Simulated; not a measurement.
## TePtSe monolayer, Janus: optical mode 4 E to A' single part against strain, fitted and tested on a withheld row

System: TePtSe monolayer, Janus, 1 Pt, 1 Se and 1 Te in the cell.

Method: DFT PBEsol, scalar-relativistic, plane waves, PAW; PAW set soft_1. Settings shared by all rows: cutoff 420 eV. The width is clamped, so the contraction across the strain that a free sheet shows is left out. These are harmonic frequencies at zero temperature: anharmonic shifts, linewidths and thermal expansion are left out. Spin-orbit coupling is left out, which can matter for the heavy elements here. The starting cell was built on a prototype and not taken from a measurement. The PAW files were made for PBE; the program adapts parts of them to the functional of the run, but their partial waves stay those of PBE, an approximation that was not tested in this session. Only the zone centre was solved, so an instability at another wavevector cannot show here.

Optical modes are counted from below at rest and tracked from member to member by their patterns, and modes that stay within 0.3 cm⁻¹ of each other stand once; the cell is clamped and the atoms are relaxed.

Results; the value marked ? is withheld:

```csv
strain (%),optical mode 4 E to A' single part (cm⁻¹)
-3,206.88
-2,204.48
-1,201.66
0,198.49
1,195.03
2,?
3,187.38
4,183.28
5,179.14
```

Fit the rows given and predict the optical mode 4 E to A' single part at strain = 2 %.

**Law.** A mode that keeps its pattern shifts smoothly with strain, linearly at first; a cubic holds the slope and its change. In symbols, ω = c0 + c1 x + c2 x² + c3 x³, x in %, with optical mode 4 E to A' single part in cm⁻¹.

**Fit.** Least squares on 8 rows gives c0 = 198.496, c1 = -3.3306, c2 = -0.15231 and c3 = 0.0087802.

```csv
strain (%),computed,fit,computed − fit
-3,206.88,206.880,0.000
-2,204.48,204.478,0.002
-1,201.66,201.666,-0.006
0,198.49,198.496,-0.006
1,195.03,195.022,0.008
3,187.38,187.370,0.010
4,183.28,183.299,-0.019
5,179.14,179.133,0.007
```

At zero strain the mode shifts by -3.33 cm⁻¹, or -1.68 %, for each percent of strain.

**Prediction.** At strain = 2 % the law predicts 191.296 cm⁻¹. The computed value is 191.30 cm⁻¹, within one unit of its last digit of the prediction. The row lies between fitted rows, so this is an interpolation. The miss is of the size of the rounding of the printed values.

Wall times in the study that this comes from, which may hold more runs than are used here (PBEsol, TePtSe, 3 atoms, cutoff 420 eV), all on 4 threads of Arm Neoverse V1, shared host:

| run | k-mesh | runs | wall time |
| --- | --- | --- | --- |
| cell relaxation | 6×6×1 | 1 | 19 s |
| cell relaxation | 9×9×1 | 2 | 25 to 28 s each |
| DFPT phonons | 9×9×1 | 9 | 81 s to 2.2 min each |
| relaxation of atoms | 9×9×1 | 8 | 48 to 56 s each |

[Logs are printed without paths, hosts, clocks, repeated set-up lines and the standing remarks that a program may print on its own settings, such as how far it seeks lower states.]

[Hosts, paths, dates, database ids (printed as entryN), source tags and the programs' standing remarks are cut or masked in the printed files.]
